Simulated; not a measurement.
# SiC/HfB2: a contact from a semiconductor to a metal, part 4 of 5

Is SiC/HfB2 a contact for electrons or for holes? The semiconductor is SiC zinc blende(111), undoped, with its far face capped by hydrogen, and the metal is HfB2 AlB2(0001), in direct contact. After relaxation the nearest pair at the metal is B–Si at 2.68 Å, at a slant, too long for a bond. The common net has a side of 3.097 Å, which strains the semiconductor by +0.0 % and the metal by -1.7 %, against typed lattice constants near PBE's. The first steps treat the bulk crystals alone.

PBE DFT, plane waves, PAW files (the session's first sound run).

So far. Step 4 (Relaxing the interfaces): The largest force component on a free atom ends at 0.0031 eV/Å. At one or more of this run's solves the program warned of density in the dipole ramp over its bound, where dipole, forces and levels can be off. Step 5 (The contact's transmission, atomic planes in the …): The semiconductor's channels close between -1.20 and +0.25 eV.

### 6. The contact's transmission, atomic planes in the barrier 10, gap between the electrodes 14.77 Å

Level of this step: PBE DFT, plane waves, PAW files; ballistic transmission by layer matching between semi-infinite leads.

System of this step: SiC/HfB2. The cell holds 43 atoms: 12 C, 12 Si, 12 B, 6 Hf and 1 H. Cell: a = 3.097 Å, b = 3.097 Å, c = 65.015 Å, α = 90.0°, β = 90.0°, γ = 120.0°. Regions: left electrode, 14 atoms (7 C and 7 Si); barrier, 10 atoms (5 C and 5 Si); right electrode, 18 atoms (12 B and 6 Hf). Vacuum lies along c.

More semiconductor under the metal, by copies of a relaxed pair of planes.

Contents of input.yaml:

```yaml
crystal:
  lattice:
    - [3.097, 0.0, 0.0]
    - [-1.5485, 2.6820806755, 0.0]
    - [0.0, 0.0, 65.0153437847]
  atoms:
    - { symbol: C, position: [0.66666667, 0.33333333, 0.1245859751] }
    - { symbol: Si, position: [0.0, 0.0, 0.134308439] }
    - { symbol: C, position: [0.0, 0.0, 0.1634794467] }
    - { symbol: Si, position: [0.33333333, 0.66666667, 0.1732019107] }
    - { symbol: C, position: [0.33333333, 0.66666667, 0.2023729184] }
    - { symbol: Si, position: [0.66666667, 0.33333333, 0.2120953823] }
    - { symbol: C, position: [0.66666667, 0.33333333, 0.24126639] }
    - { symbol: Si, position: [0.0, 0.0, 0.250988854] }
    - { symbol: C, position: [0.0, 0.0, 0.2801598617] }
    - { symbol: Si, position: [0.33333333, 0.66666667, 0.2898823256] }
    - { symbol: C, position: [0.33333333, 0.66666667, 0.3190533334] }
    - { symbol: Si, position: [0.66666667, 0.33333333, 0.3287757973] }
    - { symbol: C, position: [0.66666667, 0.33333333, 0.3579422846] }
    - { symbol: Si, position: [0.0, 0.0, 0.3676644393] }
    - { symbol: C, position: [0.0, 0.0, 0.3968393864] }
    - { symbol: Si, position: [0.33333333, 0.66666667, 0.4065467285] }
    - { symbol: C, position: [0.33333333, 0.66666667, 0.4357375393] }
    - { symbol: Si, position: [0.66666667, 0.33333333, 0.4454348664] }
    - { symbol: C, position: [0.66666667, 0.33333333, 0.4747695619] }
    - { symbol: Si, position: [0.0, 0.0, 0.484466889] }
    - { symbol: C, position: [0.0, 0.0, 0.5138015845] }
    - { symbol: Si, position: [0.33333333, 0.66666667, 0.5234989116] }
    - { symbol: C, position: [0.33333333, 0.66666667, 0.5528336071] }
    - { symbol: Si, position: [0.66666667, 0.33333333, 0.5635290756] }
    - { symbol: B, position: [0.0, 0.0, 0.5942822794] }
    - { symbol: B, position: [0.33333333, 0.66666667, 0.5955218967] }
    - { symbol: Hf, position: [0.66666667, 0.33333333, 0.621771131] }
    - { symbol: B, position: [0.0, 0.0, 0.6489349068] }
    - { symbol: B, position: [0.33333333, 0.66666667, 0.6489349068] }
    - { symbol: Hf, position: [0.66666667, 0.33333333, 0.6759791513] }
    - { symbol: B, position: [0.0, 0.0, 0.7030233959] }
    - { symbol: B, position: [0.33333333, 0.66666667, 0.7030233959] }
    - { symbol: Hf, position: [0.66666667, 0.33333333, 0.7300676405] }
    - { symbol: B, position: [0.0, 0.0, 0.7571118851] }
    - { symbol: B, position: [0.33333333, 0.66666667, 0.7571118851] }
    - { symbol: Hf, position: [0.66666667, 0.33333333, 0.7841561297] }
    - { symbol: B, position: [0.0, 0.0, 0.8112003742] }
    - { symbol: B, position: [0.33333333, 0.66666667, 0.8112003742] }
    - { symbol: Hf, position: [0.66666667, 0.33333333, 0.8382446188] }
    - { symbol: B, position: [0.0, 0.0, 0.8652888634] }
    - { symbol: B, position: [0.33333333, 0.66666667, 0.8652888634] }
    - { symbol: Hf, position: [0.66666667, 0.33333333, 0.892333108] }
    - { symbol: H, position: [0.66666667, 0.33333333, 0.107666892] }
kpoints:
  mp_grid: { grid: [12, 12, 1] }
scf:
  occupations: { method: fermi_dirac, width: 0.1 }
  max_iter: 150
hamiltonian:
  xc: pbe
efield:
  axis: 3
  dipole_correction: true
output:
  transmission:
    kmesh: [18, 18]
    e_range: [-2.5, 2.5]
    de: 0.05
    leads: [[5, 7], [33, 36]]
  dos: { projected: true, e_range: [-6, 5], de: 0.05 }
  write_potential: true
  write_density: true
  volumetric_format: npy
```

Started as:

```bash
$ dft run input.yaml --threads 4 --pin off --max-ram 16384MiB --backend cpu --events-out ev --progress --plain --runs-dir out
```

Numbers of over 12 decimals in the logs are rounded to 6 here.

Output:

```text
[...]
Crystal: 43 atoms, lattice volume = 540.044 Å³
Basis set: ecut = 420 eV, 10501 PW (Γ)
Bands: 188, of which v1, the nominal top of the filled ones, is band 145 counted from 1 (144 counted from 0)
Symmetry: 6 space group operations
[...]
k-points: 19 of 144 (time reversal used)
[...]
SCF iter   1: F=—  HF=-106874.718032 eV  |F-HF|=—  |Δ(HF+E_count)|=         —  Δρ=4.77e-3  dr2=7.46e0  ethr=1.77e-3  p=-0.185 e·Å  D=-6.21e-2 V/Å  ΔV_dip=4.04 eV  dr2_dipole=1.96e1  V_vac-E_F(+/−)=5.49/1.52 eV  ⟨swp⟩=9.0  Hψ=19775  notcnv=0  defer=204
[...]
SCF iter  15: F=-106874.548727 eV  HF=-106874.548727 eV  |F-HF|=8.99e-9  |Δ(HF+E_count)|=   1.65e-8  Δρ=1.37e-6  dr2=3.25e-8  ethr=3.46e-11  p=-0.072 e·Å  D=-2.43e-2 V/Å  ΔV_dip=1.58 eV  dr2_dipole=2.37e-10  V_vac-E_F(+/−)=4.55/3.05 eV  ⟨swp⟩=22.8  Hψ=15100  notcnv=0
[...]
SCF 1 converged in 15 iterations: F = -106874.548727 eV  dr2 = 3.25e-8
[...]
transmission: 193 of 1924 steps passed
transmission: 385 of 1924 steps passed
[...]
transmission: 1924 of 1924 steps passed
[...]
SCF converged after 15 iterations
Free energy (F): -106874.548727 eV
[...]
Internal energy: -106874.430365 eV  (E = F + TS)
E sigma→0 (E₀):  -106874.489546 eV
Entropy (-TS):   -0.118362 eV (-2.753 meV/atom)
Fermi energy:    10.888614 eV
Dipole field:    D = -0.024258 V/Å  (p = -0.072397 e·Å, saw-weighted, corrected)
Work function:   Φ+ = 4.5512 eV (in doubt: plateau slope 4.6e-1 eV/Å)   Φ− = 3.0457 eV
[...]
--- Band table (eV; the first three rows and the last of 19) ---
  k-point 0: bands = [... 141 lower, 10.6454, 11.2668, 11.6719, 11.6719, 12.0336, 12.0336, 12.0350, 12.1802, ... 39 higher]
  k-point 1: bands = [... 141 lower, 10.5452, 11.0687, 11.5262, 11.5816, 12.0968, 12.1559, 12.2054, 12.4043, ... 39 higher]
  k-point 2: bands = [... 141 lower, 10.1884, 10.3212, 10.7473, 10.7800, 12.0411, 12.2781, 12.4965, 12.7312, ... 39 higher]
  k-point 18: bands = [... 141 lower, 8.2284, 9.6609, 10.1179, 11.0678, 11.0679, 11.1066, 12.9718, 13.0061, ... 39 higher]
--- Transmission ---
  basis      : 73 plane waves across, 52 finite elements along
  points     : 37, standing for a mesh of 18 x 18
[...]
channels       : 0.000000e0 a spin
[...]
slowest decay  : 0.1151 /Å at (0.5000, 0.0000)
[...]
channels       : 2.438272e-1 a spin
[...]
slowest decay  : 0.0516 /Å at (0.1111, 0.0556)
  junction   : crystal 0 to crystal 1, 22.01 to 49.04 Å
    transmission   : 0.000000e0 a spin
[...]
```

Wall time 4.4 min (4 threads of Arm Neoverse V2, shared host); peak memory 3.5 GiB; 17 min of CPU time.

This step gave:

- free energy: -106874.5487 eV
- Fermi energy: 10.89 eV
- potential step in the lower lead: 12.6 meV

One spin. Transmission, zone mean against energy, zero at the Fermi level:

energy (eV), transmission, zone mean and a bar:
```
    -2.50      0.214 #########################
    -2.40      0.223 ##########################
    -2.35      0.215 #########################
    -2.15      0.236 ############################
    -2.10      0.256 ##############################
    -2.00      0.213 #########################
    -1.80      0.181 #####################
    -1.65      0.141 #################
    -1.45      0.095 ###########
    -1.30      0.033 ####
    -1.10      0.000 
    -0.95      0.000 
    -0.80      0.000 
    -0.60      0.000 
    -0.45      0.000 
    -0.25      0.000 
    -0.10      0.000 
     0.00      0.000 
     0.10      0.000 
     0.25      0.000 
     0.45      0.000 
     0.60      0.000 
     0.80      0.000 
     0.95      0.004 
     1.10      0.006 #
     1.30      0.012 #
     1.45      0.018 ##
     1.65      0.035 ####
     1.80      0.065 ########
     2.00      0.124 ###############
     2.15      0.178 #####################
     2.20      0.189 ######################
     2.35      0.171 ####################
     2.50      0.152 ##################
```

One spin. The open channels, zone mean by energy, zero at the Fermi level:

| energy (eV) | lower lead | upper lead |
| --- | --- | --- |
| -2.400 | 1.28 | 0.769 |
| -2.200 | 0.972 | 0.806 |
| -2.000 | 0.75 | 0.806 |
| -1.800 | 0.583 | 0.731 |
| -1.600 | 0.380 | 0.806 |
| -1.400 | 0.194 | 0.713 |
| -1.200 | 0.00926 | 0.602 |
| -1.000 | 0 | 0.528 |
| -0.800 | 0 | 0.540 |
| -0.600 | 0 | 0.262 |
| -0.400 | 0 | 0.225 |
| -0.200 | 0 | 0.299 |
| 0.000 | 0 | 0.244 |
| 0.200 | 0.00926 | 0.299 |
| 0.400 | 0.0278 | 0.522 |
| 0.600 | 0.0648 | 0.633 |
| 0.800 | 0.139 | 0.75 |
| 1.000 | 0.176 | 0.880 |
| 1.200 | 0.213 | 0.997 |
| 1.400 | 0.306 | 1.20 |
| 1.600 | 0.343 | 1.42 |
| 1.800 | 0.435 | 1.66 |
| 2.000 | 0.528 | 1.64 |
| 2.200 | 0.602 | 1.73 |
| 2.400 | 0.639 | 1.66 |

Projected DOS an atom over height of the atomic layer and energy from the Fermi level. Layers: H C Si C Si C Si C Si C Si C Si C Si C Si C Si C Si C Si C Si B2 Hf B2 Hf B2 Hf B2 Hf B2 Hf B2 Hf; projections on atoms miss part of the total, and the computed bands can run out at the top of the range; a column is the mean of 3 neighbouring layers, the last of those left over.

Values in states/eV, 22 rows by 13 columns, each cell a mean:
```
0.24 0.25 0.33 0.27 0.32 0.28 0.36 0.34 0.48 0.51 0.93 0.64 1.18
0.26 0.26 0.32 0.28 0.33 0.26 0.31 0.24 0.47 0.50 0.72 0.42 0.83
0.26 0.33 0.41 0.34 0.39 0.34 0.38 0.23 0.39 0.38 0.63 0.36 0.93
0.18 0.17 0.22 0.19 0.23 0.21 0.23 0.17 0.40 0.40 0.62 0.41 1.06
0.15 0.14 0.15 0.13 0.15 0.13 0.16 0.15 0.44 0.36 0.60 0.37 1.39
0.07 0.11 0.14 0.13 0.15 0.13 0.14 0.13 0.44 0.32 0.49 0.30 1.20
0.03 0.09 0.08 0.07 0.08 0.07 0.09 0.08 0.25 0.34 0.49 0.30 0.87
0.01 0.05 0.07 0.05 0.06 0.06 0.07 0.05 0.27 0.23 0.44 0.26 0.90
0.00 0.02 0.04 0.04 0.04 0.04 0.03 0.07 0.38 0.13 0.22 0.12 0.68
0.00 0.00 0.00 0.00 0.01 0.01 0.01 0.06 0.30 0.07 0.10 0.09 1.29
0.00 0.00 0.00 0.00 0.00 0.00 0.00 0.02 0.14 0.09 0.13 0.13 1.68
0.00 0.00 0.00 0.00 0.00 0.00 0.00 0.05 0.24 0.15 0.18 0.11 0.55
0.08 0.08 0.05 0.09 0.05 0.07 0.05 0.15 0.34 0.18 0.30 0.17 0.54
0.19 0.29 0.21 0.34 0.20 0.31 0.20 0.36 0.37 0.28 0.39 0.31 0.98
0.26 0.51 0.35 0.51 0.34 0.50 0.32 0.48 0.37 0.36 0.47 0.39 0.82
0.34 0.66 0.43 0.61 0.44 0.62 0.45 0.52 0.35 0.55 0.62 0.50 0.42
0.34 0.63 0.45 0.62 0.46 0.60 0.46 0.54 0.38 0.51 0.49 0.45 0.29
0.34 0.63 0.49 0.60 0.46 0.59 0.47 0.58 0.40 0.62 0.65 0.63 0.38
0.31 0.62 0.48 0.58 0.49 0.60 0.49 0.55 0.35 0.48 0.47 0.49 0.27
0.34 0.50 0.38 0.48 0.39 0.49 0.40 0.48 0.32 0.38 0.36 0.39 0.20
0.31 0.36 0.33 0.38 0.33 0.39 0.32 0.42 0.28 0.34 0.31 0.35 0.18
0.41 0.33 0.32 0.38 0.33 0.39 0.34 0.43 0.28 0.26 0.24 0.26 0.15
```
Columns: height of the atomic layer (Å) from 7.94 to 58.0 (not evenly spaced); rows upwards: energy from the Fermi level (eV) from -6 to 5.

The semiconductor's channels close between -1.20 and +0.20 eV. In the worse lead the potential repeats within 70 meV, which the program flags as too much for a lead, so the metal lead, which has this step, is on the short side. At one or more of this run's solves the program warned of density in the dipole ramp over its bound, where dipole, forces and levels can be off.

### 7. The first cell with another functional

This step: PBEsol DFT, plane waves, PAW files; ballistic transmission by layer matching between semi-infinite leads.

System of this step: SiC/HfB2. The cell holds 39 atoms: 10 C, 10 Si, 12 B, 6 Hf and 1 H. Its edges and angles: a = 3.097 Å, b = 3.097 Å, c = 59.940 Å, α = 90.0°, β = 90.0°, γ = 120.0°. Regions: left electrode, 14 atoms (7 C and 7 Si); barrier, 6 atoms (3 C and 3 Si); right electrode, 18 atoms (12 B and 6 Hf). Vacuum lies along c.

The first cell is run again with another functional of like gap, which tests the alignment more than the gap.

Contents of input.yaml:

```yaml
crystal:
  lattice:
    - [3.097, 0.0, 0.0]
    - [-1.5485, 2.6820806755, 0.0]
    - [0.0, 0.0, 59.9399830456]
  atoms:
    - { symbol: C, position: [0.66666667, 0.33333333, 0.1351351734] }
    - { symbol: Si, position: [0.0, 0.0, 0.1456808776] }
    - { symbol: C, position: [0.0, 0.0, 0.1773219125] }
    - { symbol: Si, position: [0.33333333, 0.66666667, 0.1878676168] }
    - { symbol: C, position: [0.33333333, 0.66666667, 0.2195086517] }
    - { symbol: Si, position: [0.66666667, 0.33333333, 0.230054356] }
    - { symbol: C, position: [0.66666667, 0.33333333, 0.2616953909] }
    - { symbol: Si, position: [0.0, 0.0, 0.2722410951] }
    - { symbol: C, position: [0.0, 0.0, 0.3038821301] }
    - { symbol: Si, position: [0.33333333, 0.66666667, 0.3144278343] }
    - { symbol: C, position: [0.33333333, 0.66666667, 0.3460688692] }
    - { symbol: Si, position: [0.66666667, 0.33333333, 0.3566145735] }
    - { symbol: C, position: [0.66666667, 0.33333333, 0.3882507052] }
    - { symbol: Si, position: [0.0, 0.0, 0.398796074] }
    - { symbol: C, position: [0.0, 0.0, 0.4304413819] }
    - { symbol: Si, position: [0.33333333, 0.66666667, 0.4409706839] }
    - { symbol: C, position: [0.33333333, 0.66666667, 0.4726331987] }
    - { symbol: Si, position: [0.66666667, 0.33333333, 0.4831516377] }
    - { symbol: C, position: [0.66666667, 0.33333333, 0.5149702205] }
    - { symbol: Si, position: [0.0, 0.0, 0.5265713175] }
    - { symbol: B, position: [0.33333333, 0.66666667, 0.5599285194] }
    - { symbol: B, position: [0.66666667, 0.33333333, 0.5612731001] }
    - { symbol: Hf, position: [0.0, 0.0, 0.5897449632] }
    - { symbol: B, position: [0.33333333, 0.66666667, 0.6192088058] }
    - { symbol: B, position: [0.66666667, 0.33333333, 0.6192088058] }
    - { symbol: Hf, position: [0.0, 0.0, 0.6485429959] }
    - { symbol: B, position: [0.33333333, 0.66666667, 0.677877186] }
    - { symbol: B, position: [0.66666667, 0.33333333, 0.677877186] }
    - { symbol: Hf, position: [0.0, 0.0, 0.7072113761] }
    - { symbol: B, position: [0.33333333, 0.66666667, 0.7365455662] }
    - { symbol: B, position: [0.66666667, 0.33333333, 0.7365455662] }
    - { symbol: Hf, position: [0.0, 0.0, 0.7658797564] }
    - { symbol: B, position: [0.33333333, 0.66666667, 0.7952139465] }
    - { symbol: B, position: [0.66666667, 0.33333333, 0.7952139465] }
    - { symbol: Hf, position: [0.0, 0.0, 0.8245481366] }
    - { symbol: B, position: [0.33333333, 0.66666667, 0.8538823267] }
    - { symbol: B, position: [0.66666667, 0.33333333, 0.8538823267] }
    - { symbol: Hf, position: [0.0, 0.0, 0.8832165169] }
    - { symbol: H, position: [0.66666667, 0.33333333, 0.1167834831] }
kpoints:
  mp_grid: { grid: [12, 12, 1] }
scf:
  occupations: { method: fermi_dirac, width: 0.1 }
  max_iter: 150
hamiltonian:
  xc: pbesol
efield:
  axis: 3
  dipole_correction: true
output:
  transmission:
    kmesh: [18, 18]
    e_range: [-2.5, 2.5]
    de: 0.05
    leads: [[5, 7], [29, 32]]
  dos: { projected: true, e_range: [-6, 5], de: 0.05 }
  write_potential: true
  write_density: true
  volumetric_format: npy
```

Output:

```text
[...]
Crystal: 39 atoms, lattice volume = 497.886 Å³
Basis set: ecut = 420 eV, 9681 PW (Γ)
Bands: 176, of which v1, the nominal top of the filled ones, is band 137 counted from 1 (136 counted from 0)
Symmetry: 6 space group operations
[...]
k-points: 19 of 144 (time reversal used)
[...]
SCF iter   1: F=—  HF=-104137.760282 eV  |F-HF|=—  |Δ(HF+E_count)|=         —  Δρ=7.27e-3  dr2=5.49e0  ethr=1.77e-3  p=-0.184 e·Å  D=-6.70e-2 V/Å  ΔV_dip=4.01 eV  dr2_dipole=1.33e1  V_vac-E_F(+/−)=5.64/1.68 eV  ⟨swp⟩=9.0  Hψ=18754  notcnv=0  defer=159
[...]
SCF iter  14: F=-104137.539806 eV  HF=-104137.539806 eV  |F-HF|=3.89e-8  |Δ(HF+E_count)|=   2.57e-8  Δρ=2.03e-6  dr2=6.46e-8  ethr=3.66e-11  p=-0.073 e·Å  D=-2.66e-2 V/Å  ΔV_dip=1.59 eV  dr2_dipole=1.19e-8  V_vac-E_F(+/−)=4.66/3.11 eV  ⟨swp⟩=19.2  Hψ=14721  notcnv=0
[...]
SCF 1 converged in 14 iterations: F = -104137.539806 eV  dr2 = 6.46e-8
[...]
transmission: 174 of 1739 steps passed
transmission: 350 of 1739 steps passed
[...]
transmission: 1739 of 1739 steps passed
[...]
SCF converged after 14 iterations
Free energy (F): -104137.539806 eV
[...]
Internal energy: -104137.421980 eV  (E = F + TS)
E sigma→0 (E₀):  -104137.480893 eV
Entropy (-TS):   -0.117826 eV (-3.021 meV/atom)
Fermi energy:    10.801941 eV
Dipole field:    D = -0.026508 V/Å  (p = -0.072938 e·Å, saw-weighted, corrected)
Work function:   Φ+ = 4.6573 eV (in doubt: plateau slope 2.9e-1 eV/Å)   Φ− = 3.1127 eV
[...]
--- Band table (eV; the first three rows and the last of 19) ---
  k-point 0: bands = [... 133 lower, 10.5531, 11.1673, 11.5700, 11.5700, 11.9310, 11.9310, 11.9321, 12.0786, ... 35 higher]
  k-point 1: bands = [... 133 lower, 10.4507, 10.9671, 11.4266, 11.4835, 11.9949, 12.0535, 12.1043, 12.3110, ... 35 higher]
  k-point 2: bands = [... 133 lower, 10.0919, 10.2295, 10.6495, 10.6880, 11.9462, 12.1893, 12.4088, 12.6437, ... 35 higher]
  k-point 18: bands = [... 133 lower, 8.1510, 9.5791, 10.0423, 10.9819, 10.9819, 11.0006, 12.8885, 12.9230, ... 35 higher]
--- Transmission ---
  basis      : 73 plane waves across, 47 finite elements along
  points     : 37, standing for a mesh of 18 x 18
[...]
channels       : 0.000000e0 a spin
[...]
slowest decay  : 0.1104 /Å at (0.5000, 0.0000)
[...]
channels       : 2.438272e-1 a spin
[...]
slowest decay  : 0.0548 /Å at (0.2222, 0.1667)
  junction   : crystal 0 to crystal 1, 19.48 to 43.97 Å
    transmission   : 0.000000e0 a spin
[...]
```

Wall time 4 min (4 threads); peak memory 3.1 GiB.

This step gave:

```yaml
free_energy: -104137.5398 eV
fermi_energy: 10.80 eV
potential_step_in_the_lower_lead: 9.3 meV
potential_step_in_the_upper_lead: 66.8 meV
```

One spin. Table of transmission, zone mean by energy, zero at the Fermi level:

energy (eV), transmission, zone mean and a bar:
```
   -2.400      0.238 ##########################
   -2.200      0.222 #########################
   -2.050      0.271 ##############################
   -2.000      0.240 ###########################
   -1.800      0.195 ######################
   -1.600      0.172 ###################
   -1.400      0.086 ##########
   -1.200      0.036 ####
   -1.000      0.000 
   -0.800      0.000 
   -0.600      0.000 
   -0.400      0.000 
   -0.200      0.000 
    0.000      0.000 
    0.200      0.000 
    0.400      0.000 
    0.600      0.000 
    0.800      0.000 
    1.000      0.005 #
    1.200      0.008 #
    1.400      0.018 ##
    1.600      0.032 ###
    1.800      0.071 ########
    2.000      0.136 ###############
    2.200      0.198 ######################
    2.400      0.178 ####################
```

One spin. Table of open channels, zone mean by energy, zero at the Fermi level:

| energy (eV) | lower lead | upper lead |
| --- | --- | --- |
| -2.50 | 1.41 | 0.704 |
| -2.35 | 1.35 | 0.787 |
| -2.25 | 1.24 | 0.787 |
| -2.10 | 0.972 | 0.806 |
| -1.95 | 0.769 | 0.806 |
| -1.80 | 0.620 | 0.731 |
| -1.70 | 0.583 | 0.769 |
| -1.55 | 0.435 | 0.806 |
| -1.40 | 0.324 | 0.713 |
| -1.30 | 0.213 | 0.620 |
| -1.15 | 0.0648 | 0.491 |
| -1.00 | 0 | 0.528 |
| -0.90 | 0 | 0.540 |
| -0.75 | 0 | 0.503 |
| -0.60 | 0 | 0.262 |
| -0.45 | 0 | 0.225 |
| -0.35 | 0 | 0.225 |
| -0.20 | 0 | 0.299 |
| -0.05 | 0 | 0.244 |
| 0.00 | 0 | 0.244 |
| 0.05 | 0 | 0.225 |
| 0.20 | 0.00926 | 0.299 |
| 0.35 | 0.0278 | 0.503 |
| 0.45 | 0.0648 | 0.522 |
| 0.60 | 0.0648 | 0.633 |
| 0.75 | 0.120 | 0.713 |
| 0.90 | 0.139 | 0.769 |
| 1.00 | 0.176 | 0.880 |
| 1.15 | 0.213 | 0.997 |
| 1.30 | 0.306 | 1.07 |
| 1.40 | 0.306 | 1.20 |
| 1.55 | 0.343 | 1.35 |
| 1.70 | 0.361 | 1.50 |
| 1.80 | 0.435 | 1.66 |
| 1.95 | 0.509 | 1.65 |
| 2.10 | 0.528 | 1.71 |
| 2.25 | 0.602 | 1.73 |
| 2.35 | 0.602 | 1.63 |
| 2.50 | 0.639 | 1.77 |

(Part 4 of 5 ends here.)

[Logs are printed without paths, hosts, clocks, repeated set-up lines and the standing remarks that a program may print on its own settings, such as how far it seeks lower states.]

[Hosts, paths, dates, database ids (printed as entryN), source tags and the programs' standing remarks are cut or masked in the printed files.]
